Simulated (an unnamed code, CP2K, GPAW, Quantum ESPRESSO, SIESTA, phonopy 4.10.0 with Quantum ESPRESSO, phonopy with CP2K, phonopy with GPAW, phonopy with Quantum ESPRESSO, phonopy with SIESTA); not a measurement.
# Cs3SBr (Pm-3m): zone-centre modes from displaced atoms, part 2 of 3

Is this structure of Cs3SBr (Pm-3m) stable at the zone centre, and do the programs agree?

unnamed code; DFT PBE, scalar-relativistic, plane waves, PAW (first level; the others are named where they enter).

So far. Step 3 (Relaxation): Little changed from the start: no atom moved by 0.005 Å and no cell edge by 0.1 %. Step 4 (Tight relaxation): The pressure is down to 3.5e-4 GPa, small enough for phonons. The relaxed cell has a = 6.655 Å (conventional setting).

The structure was built from a prototype and need not be the compound's stable phase.

## Step 5: Linear response in the unnamed code

Linear response needs no supercell and no finite shift, so it serves as the reference. The response to a field is asked too, for the Born charges and infrared strengths.

The input, input.yaml:

```yaml
crystal:
  lattice:
    - [6.6549634967, 0.0, 0.0]
    - [0.0, 6.6549634967, 0.0]
    - [0.0, 0.0, 6.6549634967]
  atoms:
    - { symbol: Br, position: [0.0, 0.0, 0.0] }
    - { symbol: S, position: [0.5, 0.5, 0.5] }
    - { symbol: Cs, position: [0.5, 0.5, 0.0] }
    - { symbol: Cs, position: [0.5, 0.0, 0.5] }
    - { symbol: Cs, position: [0.0, 0.5, 0.5] }
kpoints:
  mp_grid: { grid: [4, 4, 4] }
hamiltonian:
  xc: pbe
scf:
  occupations: { method: fixed }
output:
  eigenvalues: true
phonons:
  method: dfpt
  dielectric: true
  rigid_motions: translations
```

Started as:

```
$ dft run input.yaml --threads 2 --pin off --max-ram 5120MiB --backend cpu --events-out ev --progress --plain --runs-dir out
```

Numbers of over 12 decimals in the logs are rounded to 6 here.

The program printed:

```text
[...]
Crystal: 5 atoms, lattice volume = 294.739 Å³
Basis set: ecut = 420 eV, 5743 PW (Γ), exchange–correlation on 90×90×90 points (8 copies of the dense FFT grid, shifted against one another)
Bands: 25, of which v1, the nominal top of the filled ones, is band 20 counted from 1 (19 counted from 0)
Symmetry: 48 space group operations
k-points: 30 of 64 (irreducible under 2 space group operations, time reversal used)
[...]
SCF iter   1: F=—  HF=-20703.523303 eV  |F-HF|=—  |Δ(HF+E_count)|=         —  Δρ=2.23e-3  dr2=4.59e-2  ethr=1.77e-3  ⟨swp⟩=5.3  Hψ=3142  notcnv=0  defer=62
[...]
SCF iter   9: F=-20703.509938 eV  HF=-20703.509938 eV  |F-HF|=2.55e-11  |Δ(HF+E_count)|=   1.77e-9  Δρ=6.23e-8  dr2=1.87e-11  ethr=1.00e-12  ⟨swp⟩=16.5  Hψ=6324  notcnv=0
SCF 1 converged in 9 iterations: F = -20703.509938 eV  dr2 = 1.87e-11
[...]
DFPT response loops at Γ: preconditioner auto → none (the input reference at scf.mixing.eps_inf says where Resta's filter doesn't serve); β = 0.50; Broyden in place of MSR1
── the response to a field inside a basis, on 6×6×6 k-points: an SCF that follows is theirs, and a resumed run solves both again ──
Bands: 21, of which v1, the nominal top of the filled ones, is band 20 counted from 1 (19 counted from 0)
k-points: 10 of 216
[...]
Eigensolver: Dense (10 Hₖ)
SCF iter   1: F=—  HF=-20703.499213 eV  |F-HF|=—  |Δ(HF+E_count)|=         —  Δρ=6.80e-5  dr2=8.19e-6  ethr=1.00e-1
[...]
SCF iter   4: F=-20703.499218 eV  HF=-20703.499218 eV  |F-HF|=8.33e-9  |Δ(HF+E_count)|=   1.01e-7  Δρ=1.46e-6  dr2=8.84e-9  ethr=4.77e-10
SCF 1 converged in 4 iterations: F = -20703.499218 eV  dr2 = 8.84e-9
[...]
SCF converged after 9 iterations
Free energy (F): -20703.509938 eV
[...]
Internal energy: -20703.509938 eV  (E = F + TS)
E sigma→0 (E₀):  -20703.509938 eV
Fermi energy:    2.662350 eV
[...]
--- Band table (eV; the first three rows and the last of 30) ---
  k-point 0: bands = [... 16 lower, 0.4742, 2.6624, 2.6624, 2.6624, 3.7548, 5.2113, 5.2113, 5.6722, ... 1 higher]
  k-point 1: bands = [... 16 lower, 0.4619, 2.1684, 2.6157, 2.6157, 4.1746, 5.3439, 5.5329, 5.7929, ... 1 higher]
  k-point 2: bands = [... 16 lower, 0.4497, 1.7519, 2.5728, 2.5728, 4.9320, 5.1322, 5.9630, 6.0691, ... 1 higher]
  k-point 29: bands = [... 16 lower, 0.4428, 1.5633, 1.5633, 1.5633, 5.3629, 5.9367, 5.9367, 5.9367, ... 1 higher]
--- Phonons (Γ-DFPT): 4 representative perturbations + reference, on 30 of 64 k-points (Σ response iterations 12) ---
  k mesh reduced under 2 symmetry operations, with k and −k counted as one. Each operation leaves every solved perturbation unchanged. A smaller set is not considered because the run solves the response to a homogeneous field
  ASR residual: 1.679e-4 → 0.000e0 eV/Å²; symmetrization residual: 4.369e-6 eV/Å²
  ASR residual per site (eV/Å²): 8.13e-5 1.68e-4 1.70e-5 1.70e-5 1.70e-5
  Γ frequencies (cm⁻¹): -36.66 -36.66 -36.66 -21.00 -21.00 -21.00 0.00 0.00 0.00 45.09 45.09 45.09 139.74 139.74 139.74
  ε∞ (high-frequency dielectric tensor):
        2.700266     0.000000    -0.000000
        0.000000     2.700266     0.000000
       -0.000000     0.000000     2.700266
  softest optical mode at Γ: -36.66 cm⁻¹; the repairs (sum rule, projections) moved no ω² at Γ by more than (1.41 cm⁻¹)²
  Born effective charges Z* (e; rows j = field, columns β = displacement):
    site 0:
        -1.31533   -0.00000   -0.00000
         0.00000   -1.31533    0.00000
        -0.00000    0.00000   -1.31533
    site 1:
        -2.41135    0.00000    0.00000
         0.00000   -2.41135    0.00000
         0.00000    0.00000   -2.41135
    site 2:
         0.98053   -0.00000    0.00000
         0.00000    0.98053    0.00000
        -0.00000    0.00000    1.76561
    site 3:
         0.98053   -0.00000   -0.00000
        -0.00000    1.76561    0.00000
         0.00000    0.00000    0.98053
    site 4:
         1.76561    0.00000   -0.00000
         0.00000    0.98053    0.00000
        -0.00000    0.00000    0.98053
  Z* charge neutrality: 7.293e-3 e pre-enforcement
  solved inside a basis spanned on kpoints, on 6×6×6 k-points, its susceptibility summed on 8×8×8: ε∞ is read to err by 8.8e-3, Z* by 2.1e-2 e (field_mesh: kpoints solves on kpoints); Z* is corrected for what the basis lacks
  optical modes at Γ without the LO–TO term, one row a degenerate level:
      ω (cm⁻¹)  modes    IR ((D/Å)²/amu)
        -36.66      3             3.3892
        -21.00      3             0.0000
         45.09      3             0.1684
        139.74      3            13.1185
  optical modes at Γ + LO–TO along q̂ = [1.0000, 0.0000, 0.0000]:
      ω (cm⁻¹)  modes    IR ((D/Å)²/amu)
        -36.66      2             2.2595
        -21.00      3             0.0000
         20.73      1             0.3542
         45.09      2             0.1123
         47.06      1             0.0775
        139.74      2             8.7456
        180.19      1             5.1270
  optical modes at Γ + LO–TO along q̂ = [0.0000, 1.0000, 0.0000]:
      ω (cm⁻¹)  modes    IR ((D/Å)²/amu)
        -36.66      2             2.2595
        -21.00      3             0.0000
         20.73      1             0.3542
         45.09      2             0.1123
         47.06      1             0.0775
        139.74      2             8.7456
        180.19      1             5.1270
  optical modes at Γ + LO–TO along q̂ = [0.0000, 0.0000, 1.0000]:
      ω (cm⁻¹)  modes    IR ((D/Å)²/amu)
        -36.66      2             2.2595
        -21.00      3             0.0000
         20.73      1             0.3542
         45.09      2             0.1123
         47.06      1             0.0775
        139.74      2             8.7456
        180.19      1             5.1270
```

The job ended after 89 s (2 threads of Arm Neoverse V2, shared host; peak memory 1.5 GiB).

Worked out from the results:

- sum-rule residual before enforcement: 1.68e-4 eV/Å²
- miss of the charge sum rule: 0.007293 e
- estimated error of the dielectric tensor: 0.008850
- estimated error of the Born charges: 0.02109 e
- highest optical zone-centre mode (no LO-TO term): 139.7 cm⁻¹
- lowest optical zone-centre mode: -36.66 cm⁻¹
- mean high-frequency dielectric constant: 2.700
- largest Born charge in size (third of the trace): 2.411 e
- highest mode moved by the LO-TO term: 180.2 cm⁻¹

No LO-TO term; unit eigenvectors of the mass-weighted matrix. Modes at Γ, with each element's share of the kinetic energy (negative means imaginary):

| mode | frequency (cm⁻¹) | symmetry | Br % | S % | Cs % |
| --- | --- | --- | --- | --- | --- |
| 1 | -36.7 | T1u | 67 | 1 | 32 |
| 2 | -36.7 | T1u | 67 | 1 | 32 |
| 3 | -36.7 | T1u | 67 | 1 | 32 |
| 4 | -21.0 | T2u | 0 | 0 | 100 |
| 5 | -21.0 | T2u | 0 | 0 | 100 |
| 6 | -21.0 | T2u | 0 | 0 | 100 |
| 7 | 0.0 | T1u | 16 | 6 | 78 |
| 8 | 0.0 | T1u | 16 | 6 | 78 |
| 9 | 0.0 | T1u | 16 | 6 | 78 |
| 10 | 45.1 | T1u | 18 | 16 | 66 |
| 11 | 45.1 | T1u | 18 | 16 | 66 |
| 12 | 45.1 | T1u | 18 | 16 | 66 |
| 13 | 139.7 | T1u | 0 | 76 | 24 |
| 14 | 139.7 | T1u | 0 | 76 | 24 |
| 15 | 139.7 | T1u | 0 | 76 | 24 |

Displacements in mode 3 (-36.7 cm⁻¹), the largest set to 1:
```
Br1  1.00 -0.25  0.01
S2   0.22 -0.06  0.00
Cs3 -0.38  0.09  0.00
Cs4 -0.38 -0.02  0.00
Cs5  0.09  0.09  0.00
```

Displacements in mode 5 (-21.0 cm⁻¹), the largest set to 1:
```
Br1  0.00  0.00  0.00
S2   0.00  0.00  0.00
Cs3  0.00 -0.31  0.00
Cs4  0.00  0.00 -1.00
Cs5  0.00  0.31  1.00
```

Transverse modes; imaginary modes left out. Lines of the infrared spectrum (strongest = 100):

| position (cm⁻¹) | label | IR intensity ((D/Å)²/amu), degenerate modes summed, relative |
| --- | --- | --- |
| 45 | T1u | 1.3 |
| 140 | T1u | 100 |

The lowest optical mode at Γ is imaginary, 37i cm⁻¹.

## Step 6: Forces on displaced atoms, Quantum ESPRESSO PBE

At the zone centre all cells move alike, so single atoms of the unit cell are moved, by 0.02 Å along the few directions that symmetry leaves unlike. Plane waves with PseudoDojo NC potentials: the basis doesn't move with the atoms and converges with the cutoff.

This step: DFT PBE, scalar-relativistic, plane waves, PseudoDojo norm-conserving pseudopotentials (Quantum ESPRESSO 7.5).

The input, forces.py:

```python
import os
import numpy as np
from ase.io import read, write
from ase.calculators.espresso import Espresso, EspressoProfile
from glob import glob

def calculator(label):
    return Espresso(profile=EspressoProfile(command='mpirun -n 2 pw.x -nk 2', pseudo_dir=os.path.abspath('pseudo')), directory=label,
                    pseudopotentials={'Br': 'Br.upf', 'S': 'S.upf', 'Cs': 'Cs.upf'}, kpts=(4, 4, 4),
                    input_data=dict(ecutwfc=43.0, ecutrho=172.0, occupations='smearing', smearing='gaussian', degauss=0.002, conv_thr=1e-10,
                                    mixing_beta=0.7, electron_maxstep=200, tprnfor=True, tstress=False))

forces = []
for name in sorted(glob('POSCAR-*')):
    atoms = read(name, format='vasp')
    atoms.calc = calculator(name.replace('POSCAR', 'disp'))
    forces.append(atoms.get_forces())
    print(name, 'energy', round(atoms.get_potential_energy(), 6), 'eV  largest force', round(float(abs(forces[-1]).max()), 5), 'eV/A', flush=True)
np.save('forces.npy', np.array(forces))
```

The input, POSCAR:

```
Br S  Cs
 1.0000000000000000
     6.6549634966941138   -0.0000000000000000   -0.0000000000000000
    -0.0000000000000000    6.6549634966941138    0.0000000000000000
    -0.0000000000000000    0.0000000000000000    6.6549634966941138
 Br  S   Cs 
   1   1   3
Direct
  0.0000000000000000 -0.0000000000000000  0.0000000000000000
  0.4999999999999999  0.4999999999999999  0.4999999999999999
  0.4999999999999999  0.4999999999999999  0.0000000000000000
  0.4999999999999999  0.0000000000000000  0.4999999999999999
 -0.0000000000000000  0.4999999999999999  0.4999999999999999
```

The input, displace.py:

```python
import phonopy
from phonopy.interface.calculator import read_crystal_structure, write_supercells_with_displacements

cell, info = read_crystal_structure('POSCAR', interface_mode='vasp')
ph = phonopy.Phonopy(cell, supercell_matrix=[1, 1, 1], primitive_matrix='P')
ph.generate_displacements(distance=0.02)
write_supercells_with_displacements('vasp', ph.supercell, ph.supercells_with_displacements)
ph.save('phonopy_disp.yaml')
print(len(ph.supercells_with_displacements), 'displaced supercells of', len(ph.supercell), 'atoms')
```

Started as:

```
$ python displace.py
$ python forces.py
```

The program printed:

```text
POSCAR-001 energy -2641.841813 eV  largest force 0.00499 eV/A
POSCAR-002 energy -2641.841424 eV  largest force 0.03676 eV/A
POSCAR-003 energy -2641.841524 eV  largest force 0.03823 eV/A
```

The largest force components lie between 0.0050 and 0.038 eV/Å; forces this small want a tight SCF.

## Step 7: Force constants by phonopy, Quantum ESPRESSO PBE

Forces over shifts give the constants, symmetry fills in the rest, and the drift of the forces is removed so that the acoustic modes vanish at Γ.

The input, phonons.py:

```python
import numpy as np
import phonopy

ph = phonopy.load('phonopy_disp.yaml', produce_fc=False, is_nac=False)
f = np.load('forces.npy')
ph.forces = f - f.mean(axis=1, keepdims=True)
ph.produce_force_constants()
ph.symmetrize_force_constants()
ph.run_qpoints([[0, 0, 0]])
print('THz', np.round(ph.qpoints.frequencies[0], 3))
ph.set_irreps([0, 0, 0], degeneracy_tolerance=0.05)
ph.show_irreps()
```

Started as:

```
$ python phonons.py
```

The program printed:

```text
THz [-1.1   -1.1   -1.1   -0.629 -0.629 -0.629 -0.     0.     0.     1.355
  1.355  1.355  4.187  4.187  4.187]

-------------------------------
  Irreducible representations
-------------------------------
q-point: [0. 0. 0.]
Point group: m-3m
Point group at q-point: m-3m

Original rotation matrices:

     1         2         3         4         5         6
 --------  --------  --------  --------  --------  --------
  1  0  0  -1  0  0   0 -1  0   0  1  0  -1  0  0   1  0  0
  0  1  0   0 -1  0   1  0  0  -1  0  0   0 -1  0   0  1  0
  0  0  1   0  0 -1   0  0  1   0  0 -1   0  0  1   0  0 -1

     7         8         9        10        11        12
 --------  --------  --------  --------  --------  --------
  0  1  0   0 -1  0   1  0  0  -1  0  0   0 -1  0   0  1  0
 -1  0  0   1  0  0   0 -1  0   0  1  0  -1  0  0   1  0  0
  0  0  1   0  0 -1   0  0 -1   0  0  1   0  0 -1   0  0  1

    13        14        15        16        17        18
 --------  --------  --------  --------  --------  --------
 -1  0  0   1  0  0   0  1  0   0 -1  0   0  0  1   0  0 -1
  0  1  0   0 -1  0   1  0  0  -1  0  0   1  0  0  -1  0  0
  0  0 -1   0  0  1   0  0 -1   0  0  1   0  1  0   0 -1  0

    19        20        21        22        23        24
 --------  --------  --------  --------  --------  --------
  0  0  1   0  0 -1   0  0  1   0  0 -1   0  0  1   0  0 -1
  0 -1  0   0  1  0  -1  0  0   1  0  0   0  1  0   0 -1  0
  1  0  0  -1  0  0   0 -1  0   0  1  0  -1  0  0   1  0  0

    25        26        27        28        29        30
 --------  --------  --------  --------  --------  --------
  0  0 -1   0  0  1   0  0 -1   0  0  1   0  0 -1   0  0  1
  1  0  0  -1  0  0   0 -1  0   0  1  0  -1  0  0   1  0  0
  0 -1  0   0  1  0  -1  0  0   1  0  0   0  1  0   0 -1  0

    31        32        33        34        35        36
 --------  --------  --------  --------  --------  --------
  0  0 -1   0  0  1   0  1  0   0 -1  0   1  0  0  -1  0  0
[...]
37        38        39        40        41        42
 --------  --------  --------  --------  --------  --------
[...]
43        44        45        46        47        48
 --------  --------  --------  --------  --------  --------
[...]
Transformation matrix:

 1.000  0.000  0.000
 0.000  1.000  0.000
 0.000  0.000  1.000

Rotation matrices after transformation matrix:

     E         i        C4        S4       C4^2       sgh
 --------  --------  --------  --------  --------  --------
[...]
C4        S4       C4^2       sgh       C2        sgd
 --------  --------  --------  --------  --------  --------
[...]
C4^2       sgh       C2        sgd       C3        S6
 --------  --------  --------  --------  --------  --------
[...]
C2        sgd       C3        S6        C4        S4
 --------  --------  --------  --------  --------  --------
[...]
C3        S6        C2        sgd       C3        S6
 --------  --------  --------  --------  --------  --------
[...]
C4        S4        C3        S6        C4        S4
 --------  --------  --------  --------  --------  --------
[...]
0  1  0   0 -1  0   0  0  1   0  0 -1   0  0  1   0  0 -1
  1  0  0  -1  0  0   1  0  0  -1  0  0   0 -1  0   0  1  0

    C3        S6        C2        sgd       C3        S6
 --------  --------  --------  --------  --------  --------
  0 -1  0   0  1  0  -1  0  0   1  0  0   0 -1  0   0  1  0
  0  0  1   0  0 -1   0  0  1   0  0 -1   0  0 -1   0  0  1
 -1  0  0   1  0  0   0  1  0   0 -1  0   1  0  0  -1  0  0

    C2        sgd       C3        S6        C4        S4
 --------  --------  --------  --------  --------  --------
 -1  0  0   1  0  0   0  1  0   0 -1  0   1  0  0  -1  0  0
  0  0 -1   0  0  1   0  0 -1   0  0  1   0  0 -1   0  0  1
  0 -1  0   0  1  0  -1  0  0   1  0  0   0  1  0   0 -1  0

Character table:

  1 (  -1.100): T1u
    ( 3,   0.0) ( 3, 180.0) ( 1,   0.0) ( 1, 180.0) ( 1, 180.0) ( 1,   0.0)
    ( 1,   0.0) ( 1, 180.0) ( 1, 180.0) ( 1,   0.0) ( 1, 180.0) ( 1,   0.0)
    ( 1, 180.0) ( 1,   0.0) ( 1, 180.0) ( 1,   0.0) ( 0,   0.0) ( 0,   0.0)
    ( 1, 180.0) ( 1,   0.0) ( 0,   0.0) ( 0,   0.0) ( 1,   0.0) ( 1, 180.0)
    ( 0,   0.0) ( 0,   0.0) ( 1, 180.0) ( 1,   0.0) ( 0,   0.0) ( 0,   0.0)
    ( 1,   0.0) ( 1, 180.0) ( 0,   0.0) ( 0,   0.0) ( 1,   0.0) ( 1, 180.0)
    ( 0,   0.0) ( 0,   0.0) ( 1, 180.0) ( 1,   0.0) ( 0,   0.0) ( 0,   0.0)
    ( 1, 180.0) ( 1,   0.0) ( 0,   0.0) ( 0,   0.0) ( 1,   0.0) ( 1, 180.0)

  4 (  -0.629): T2u
    ( 3,   0.0) ( 3, 180.0) ( 1, 180.0) ( 1,   0.0) ( 1, 180.0) ( 1,   0.0)
    ( 1, 180.0) ( 1,   0.0) ( 1, 180.0) ( 1,   0.0) ( 1,   0.0) ( 1, 180.0)
    ( 1, 180.0) ( 1,   0.0) ( 1,   0.0) ( 1, 180.0) ( 0,   0.0) ( 0,   0.0)
    ( 1,   0.0) ( 1, 180.0) ( 0,   0.0) ( 0,   0.0) ( 1, 180.0) ( 1,   0.0)
    ( 0,   0.0) ( 0,   0.0) ( 1,   0.0) ( 1, 180.0) ( 0,   0.0) ( 0,   0.0)
    ( 1, 180.0) ( 1,   0.0) ( 0,   0.0) ( 0,   0.0) ( 1, 180.0) ( 1,   0.0)
    ( 0,   0.0) ( 0,   0.0) ( 1,   0.0) ( 1, 180.0) ( 0,   0.0) ( 0,   0.0)
    ( 1,   0.0) ( 1, 180.0) ( 0,   0.0) ( 0,   0.0) ( 1, 180.0) ( 1,   0.0)

  7 (  -0.000): T1u
[...]
10 (   1.355): T1u
[...]
13 (   4.187): T1u
    ( 3,   0.0) ( 3, 180.0) ( 1,   0.0) ( 1, 180.0) ( 1, 180.0) ( 1,   0.0)
    ( 1,   0.0) ( 1, 180.0) ( 1, 180.0) ( 1,   0.0) ( 1, 180.0) ( 1,   0.0)
    ( 1, 180.0) ( 1,   0.0) ( 1, 180.0) ( 1,   0.0) ( 0,   0.0) ( 0,   0.0)
    ( 1, 180.0) ( 1,   0.0) ( 0,   0.0) ( 0,   0.0) ( 1,   0.0) ( 1, 180.0)
    ( 0,   0.0) ( 0,   0.0) ( 1, 180.0) ( 1,   0.0) ( 0,   0.0) ( 0,   0.0)
    ( 1,   0.0) ( 1, 180.0) ( 0,   0.0) ( 0,   0.0) ( 1,   0.0) ( 1, 180.0)
    ( 0,   0.0) ( 0,   0.0) ( 1, 180.0) ( 1,   0.0) ( 0,   0.0) ( 0,   0.0)
    ( 1, 180.0) ( 1,   0.0) ( 0,   0.0) ( 0,   0.0) ( 1,   0.0) ( 1, 180.0)
```

Numbers from this step:

- lowest optical zone-centre mode: -36.68 cm⁻¹

No LO-TO term; unit eigenvectors of the mass-weighted matrix. Modes at Γ, with each element's share of the kinetic energy (negative means imaginary):

| mode | frequency (cm⁻¹) | symmetry | Br % | S % | Cs % |
| --- | --- | --- | --- | --- | --- |
| 1 | -36.7 | T1u | 67 | 1 | 32 |
| 2 | -36.7 | T1u | 67 | 1 | 32 |
| 3 | -36.7 | T1u | 67 | 1 | 32 |
| 4 | -21.0 | T2u | 0 | 0 | 100 |
| 5 | -21.0 | T2u | 0 | 0 | 100 |
| 6 | -21.0 | T2u | 0 | 0 | 100 |
| 7 | 0.0 | T1u | 16 | 6 | 78 |
| 8 | 0.0 | T1u | 16 | 6 | 78 |
| 9 | 0.0 | T1u | 16 | 6 | 78 |
| 10 | 45.2 | T1u | 18 | 16 | 66 |
| 11 | 45.2 | T1u | 18 | 16 | 66 |
| 12 | 45.2 | T1u | 18 | 16 | 66 |
| 13 | 139.7 | T1u | 0 | 76 | 23 |
| 14 | 139.7 | T1u | 0 | 76 | 23 |
| 15 | 139.7 | T1u | 0 | 76 | 23 |

The highest optical mode goes from 139.7 cm⁻¹ in the first level to 139.7 cm⁻¹ in the same cell.

## Step 8: The two compared: unnamed-code PBE and Quantum ESPRESSO PBE PseudoDojo 43

Modes are matched by rank at each shared wavevector, so modes of unlike symmetry can be paired where their order differs.

Worked out from the results:

```
root-mean-square difference : 0.06 cm⁻¹
largest difference          : 0.09 cm⁻¹
```

Mode numbers are those of the first run; the acoustic modes at Γ are left out. Frequencies side by side, by row:

| q (reciprocal lattice) | mode | unnamed-code PBE (cm⁻¹) | Quantum ESPRESSO PBE PseudoDojo 43 (cm⁻¹) |
| --- | --- | --- | --- |
| 0 0 0 | 1 | -36.66 | -36.68 |
| 0 0 0 | 2 | -36.66 | -36.68 |
| 0 0 0 | 3 | -36.66 | -36.68 |
| 0 0 0 | 4 | -21 | -20.98 |
| 0 0 0 | 5 | -21 | -20.98 |
| 0 0 0 | 6 | -21 | -20.98 |
| 0 0 0 | 10 | 45.09 | 45.18 |
| 0 0 0 | 11 | 45.09 | 45.18 |
| 0 0 0 | 12 | 45.09 | 45.18 |
| 0 0 0 | 13 | 139.7 | 139.7 |
| 0 0 0 | 14 | 139.7 | 139.7 |
| 0 0 0 | 15 | 139.7 | 139.7 |

The largest difference on the solved modes is 0.09 cm⁻¹, 0.064 % of the first level's highest frequency.

## Step 9: Forces on displaced atoms, GPAW PBE

Plane waves don't move with the atoms and converge with the cutoff; the PAW setups add fixed atomic parts.

This step: DFT PBE, scalar-relativistic, plane waves, GPAW PAW setups (GPAW 26.7.0).

The input, forces.py:

```python
import os
import numpy as np
from ase.io import read, write
from gpaw import GPAW, PW, FermiDirac
from glob import glob
from ase.parallel import parprint, world

def calculator(label):
    return GPAW(mode=PW(400), xc='PBE', kpts={'size': (4, 4, 4), 'gamma': True}, occupations=FermiDirac(0.01),
                convergence={'forces': 1e-4, 'density': 1e-7}, maxiter=200, txt=label + '.txt')

forces = []
for name in sorted(glob('POSCAR-*')):
    atoms = read(name, format='vasp')
    atoms.calc = calculator(name.replace('POSCAR', 'disp'))
    forces.append(atoms.get_forces())
    parprint(name, 'energy', round(atoms.get_potential_energy(), 6), 'eV  largest force', round(float(abs(forces[-1]).max()), 5), 'eV/A', flush=True)
if world.rank == 0:
    np.save('forces.npy', np.array(forces))
```

POSCAR is that of step 6.

displace.py is that of step 6.

Started as:

```
$ python displace.py
$ mpirun -n 2 gpaw python forces.py
```

The program printed:

```text
POSCAR-001 energy -14.129722 eV  largest force 0.005 eV/A
POSCAR-002 energy -14.129323 eV  largest force 0.03824 eV/A
POSCAR-003 energy -14.129425 eV  largest force 0.03938 eV/A
```

The largest force components lie between 0.005 and 0.039 eV/Å.

[end of part 2 of 3]

[Host names and launcher messages were left out of these logs when they were recorded.]

[Logs are printed without paths, hosts, clocks, repeated set-up lines and the standing remarks that a program may print on its own settings, such as how far it seeks lower states.]

[Hosts, paths, dates, database ids (printed as entryN), source tags and the programs' standing remarks are cut or masked in the printed files.]
